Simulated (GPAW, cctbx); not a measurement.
# Li2ScBr4: deformation density and structure factors from DFT

Aim: compute the bonding part of the density of Li2ScBr4, find which reflections carry it, and see how it biases an ordinary refinement.

The start was made by putting kin elements into a known structure type; the compound need not exist, or be stable, in this form. All numbers below are calculated.

**1. Find the equilibrium geometry**

The density hangs on the geometry, so cell and atoms are relaxed first, with the symmetry held. The cutoff is set higher than for the density because stress converges slowly with plane waves.

Settings: GPAW 26.7.0, PBE, 670 eV, 3×3×2 k-points (along the axes of the calculation cell), Fermi–Dirac width 0.05 eV, BFGS to 0.03 eV/Å.

```text
cell
1.0
     5.799000000    0.000000000    0.000000000
     0.000000000    5.799000000    0.000000000
     0.000000000    0.000000000    6.780000000
Br Sc Li
4 1 2
Direct
0.769600000 0.769600000 0.273600000
0.769600000 0.230400000 0.726400000
0.230400000 0.230400000 0.273600000
0.230400000 0.769600000 0.726400000
0.000000000 0.000000000 0.000000000
0.500000000 0.000000000 0.500000000
0.000000000 0.500000000 0.500000000
```

```console
$ OMP_NUM_THREADS=1 mpirun -n 4 gpaw python run.py > gpaw.log
```

```text
BFGS:    0      -24.531761        0.211221
BFGS:    1      -24.534636        0.205153
BFGS:    2      -24.593480        0.224271
BFGS:    3      -24.595427        0.233382
...
BFGS:   19      -24.634294        0.045390
BFGS:   20      -24.636550        0.035524
BFGS:   21      -24.637632        0.015384
cell  5.9475 5.9475 6.2113  90.00 90.00 90.00
volume 219.706 A^3, largest force 0.017 eV/A, largest stress 0.01 GPa
```

After 21 steps the volume has changed by -3.6 % and the energy by -0.106 eV; the largest stress left is 0.01 GPa. It took 2.8 min on 4 cores of Arm Neoverse V2 (shared host), peak memory 1.3 GiB.

Relaxed structure: P-42m (no. 111), a = 5.9475 Å, b = 5.9475 Å, c = 6.2113 Å, α = 90.00°, β = 90.00°, γ = 90.00°.

```csv
atom,mult.,x,y,z
Br1,4,0.7516,0.7516,0.2596
Sc1,1,0,0,0
Li1,2,1/2,0,1/2
```

**2. The all-electron density**

X-rays see the whole electron density, so the PAW density is rebuilt with its core regions. Subtracting spherical free atoms from the same code cancels the cores and leaves the deformation density Δρ, the part due to bonding.

Settings: PBE, 550 eV, 3×3×3 k-points, Fermi–Dirac width 0.05 eV; primitive cell of 7 atoms.

```console
$ OMP_NUM_THREADS=1 mpirun -n 4 gpaw python run.py > gpaw.log
```

```text
|iter:   1|       0s |  -24.608562 | +0.14 |       |
|iter:   2|       1s |  -24.612298 | -1.06 | -1.24 |
|iter:   3|       1s |  -24.610806c| -1.43 | -1.27 |
...
|iter:   9|       5s |  -24.574836c| -5.98 | -3.68 |
|iter:  10|       5s |  -24.574834c| -6.72 | -4.11c|
|iter:  11|       6s |  -24.574834c| -7.72c| -4.72c|
```

```text
grid (70, 70, 70)  electrons 167.000  moved by bonding 1.254 e
deformation density beyond 0.5 A of the nuclei: max 0.340, min -0.256 e/A^3
atom        x       y       z   Voronoi charge  moment
Br1    0.7516  0.7516  0.2596     -0.124       0.00
Br2    0.7516  0.2484  0.7404     -0.124       0.00
Br3    0.2484  0.2484  0.2596     -0.124       0.00
Br4    0.2484  0.7516  0.7404     -0.124       0.00
Sc5    0.0000  0.0000  0.0000      0.271       0.00
Li6    0.5000  0.0000  0.5000      0.113       0.00
Li7    0.0000  0.5000  0.5000      0.113       0.00
mean inner potential of superposed free atoms 9.569 V
total magnetic moment 0.000 muB
```

Deformation density in a plane through the shortest contact of the Br atom at the origin, in 0.01 e/Å³ (clipped at ±99); x from -1.6 to 4.2 Å, y from 2.4 down to -2.4 Å:

```text
  1   .   .   .  -1  -1  -1  -1  -1  -1  -1  -1  -1  -1  -1  -1
  0   0   .   0   0  -1  -1  -1  -1  -1  -1  -1  -1  -1  -1  -1
 -1   0   1   2   2   0   0  -1  -1  -1  -1  -1  -1  -1  -1  -1
 -1   0   3   5   4   2   1   0  -1  -1  -1  -1  -1  -1  -1  -1
  0   1   3   6   4   2   2   2   0  -1  -1  -1  -1  -1  -1  -1
  0   1   1   0   .  -2   3   4   2   0   0   .   0  -1  -1  -1
  0   0   0   .   .   .   3   6   3   1   .   .   .  -1  -1  -1
  0   1   1   0   .  -2   3   4   2   0   0   .   0  -1  -1  -1
  0   0   2   2   1   0   1   1   0  -1   0   1   2   1   0   0
 -1   0   1   1   1   0   0   0  -1  -1   0   3   5   4   2   1
 -1  -1  -1   0   0   0   0  -1  -1   0   1   4   6   4   2   2
 -1  -1  -1  -1  -1  -1  -1  -1  -1   0   1   2   0   .  -1   3
 -1  -1  -1  -1  -1  -1  -1  -1  -1   0   0  -1   .   .   .   4
```

Atoms in or within 0.15 Å of the plane: Br (0.0, 0.0), Br (3.4, -2.4), Li (2.6, 0.0), Li (-0.8, 2.4) Å. Dots mark points within about 0.45 Å of a nucleus; large values next to them are atomic features.

Br gains most (-0.12 e) and Sc loses most (+0.27 e); Br is the most electronegative element, but the order of the others doesn't follow electronegativity. Such charges fall far short of formal ones, since overlapping free atoms already put density on their neighbours. Along the shortest contact from the Br atom at the map's origin, Br–Li at 2.58 Å, Δρ is +0.05 e/Å³ at the midpoint and highest, +0.06, 1.03 Å from Br (points within 0.5 Å of a nucleus left out): little piles up between the atoms. At the midpoints of other shortest contacts it is +0.06 (Br–Sc, 2.64 Å) e/Å³. Point values carry grid noise of about 0.01 e/Å³. The run needed 11 iterations, 10 s.

**3. From the density to structure factors**

The Fourier components of Δρ, added to those of the free atoms, give the static X-ray structure factors; the Mott–Bethe relation turns them into the Fourier components V of the potential that fast electrons feel.

```text
static structure factors of the conventional cell: F in electrons, V (Mott-Bethe) in volts
   h  k  l      d  |F| table  |F| free   |F| DFT   change   |V| free  |V| DFT  change %
   0  0  1  6.2113     6.243     6.305     6.196   -0.109     0.191    0.279     45.9
   1  0  0  5.9475    20.290    20.336    20.420    0.084     1.542    1.480     -4.0
   1  0  1  4.2958    17.690    17.714    17.715    0.001     1.232    1.231     -0.0
   1  1  0  4.2055    13.548    13.579    13.555   -0.024     0.530    0.539      1.7
   1  1  1  3.4824   123.139   123.170   123.886    0.716     4.899    4.717     -3.7
   0  0  2  3.1056    97.363    97.448    97.618    0.170     2.924    2.889     -1.2
   2  0  0  2.9737    97.103    97.202    97.342    0.140     2.909    2.883     -0.9
   1  0  2  2.7529    14.519    14.489    14.533    0.045     0.806    0.799     -0.9
   2  0  1  2.6822    18.828    18.811    18.879    0.068     0.697    0.687     -1.5
   2  1  0  2.6598    14.335    14.302    14.309    0.006     0.778    0.777     -0.1
   1  1  2  2.4983    17.730    17.724    17.734    0.010     0.632    0.630     -0.3
   2  1  1  2.4451    15.238    15.207    15.300    0.094     0.758    0.748     -1.3
   2  0  2  2.1479   122.109   122.123   122.093   -0.030     4.218    4.221      0.1
   2  2  0  2.1028   121.888   121.896   121.790   -0.106     4.155    4.165      0.2
```

The largest X-ray change is +0.72 e on 111, 0.6 % of |F|. For electrons V goes as (Z − F)/g², so a change of F counts against Z − F, which is small at low angle and wherever the atoms' terms cancel: |V| of 001 moves by +45.9 % (0.19 to 0.28 V) against -1.7 % in |F|. The tabulated Hartree–Fock atoms differ from the free DFT atoms by up to 0.10 e, so the choice of reference atom matters too.

**4. The functional ladder**

The same geometry is run with other functionals, to see whether the bonding signal is larger than the spread between approximations. Free atoms are LDA for LDA and PBE otherwise. Any other changed setting is in the row's label.

```csv
run,ΔF 111 (e),ΔF 002 (e),ΔF 200 (e),q(Br) (e),moved (e),time
PBE,+0.716,+0.170,+0.140,-0.124,1.254,10 s
LDA,+0.617,+0.141,+0.109,-0.109,1.107,9.6 s
RPBE,+0.791,+0.195,+0.163,-0.139,1.408,11 s
```

At the base's settings ΔF(111) spans +0.617 to +0.791 e, a spread of 24 % of the PBE value; over the three listed reflections the spread is at most 39 %, so the sign holds and the size hangs on the functional. Times are from shared hosts.

**5. Refining ordinary atoms against data with bonding**

Routine crystallography fits spherical atoms. To see the bias, intensities are simulated from tabulated atoms plus the DFT change ΔF, so that bonding alone can misfit (14414 reflections of the full sphere, merged to the counts below, to 0.4 Å, 1.5 % proportional noise plus counting noise, assumed isotropic U as listed, Δρ smeared by the mean U) and refined with cctbx over different ranges.

```
                    range  data      R1  GooF  U Br1 (true 0.0063)  U Sc1 (true 0.0075)  U Li1 (true 0.0116)  largest shift (Å)  Δρ max, min (e/Å³)
                 all data  1941  0.0071  0.95               0.0063               0.0075               0.0119             0.0000         0.28, -0.31
 low resolution, d > 0.84   230  0.0049  1.05               0.0063               0.0077               0.0126             0.0002         0.12, -0.09
     high order, d < 0.75  1629  0.0083  0.93               0.0063               0.0075               0.0117             0.0001         0.24, -0.23
occupancies free, d > 0.7   378  0.0050  1.03               0.0064               0.0076               0.0118             0.0001         0.16, -0.10
```

With all data GooF is 0.95, so at this noise the bonding hardly shows; the top residual peak lies 2.27 Å from Br and 2.27 Å from Br. No U is off by more than 3 s.u. at low resolution. With Br1 held at 1 and the scale free, the other occupancies refine to Sc1 0.998(0.002) and Li1 0.986(0.014), within three s.u. of full.

**6. Answer**

Bonding moves 1.25 e in the primitive cell of Li2ScBr4 and changes the structure factors of the conventional cell in the table above by at most 0.72 e (111, 0.6 %), and among reflections above 2 % of the strongest by up to 1.7 % (001). The shortest bond, Br–Li, has Δρ = +0.05 e/Å³ at its midpoint. At the base's settings ΔF(111) spans +0.617 to +0.791 e, a spread of 24 % of the PBE value; over the three listed reflections the spread is at most 39 %, so the sign holds and the size hangs on the functional. With all data GooF is 0.95, so at this noise the bonding hardly shows. Limits: static density, frozen cores, no spin–orbit coupling.

[Outputs are excerpts: Python notices, other lines and further rows are left out; steps that failed or that the build refused (PBEsol, TPSS) are not shown.]

[Logs are printed without paths, hosts, clocks, repeated set-up lines and the standing remarks that a program may print on its own settings, such as how far it seeks lower states.]
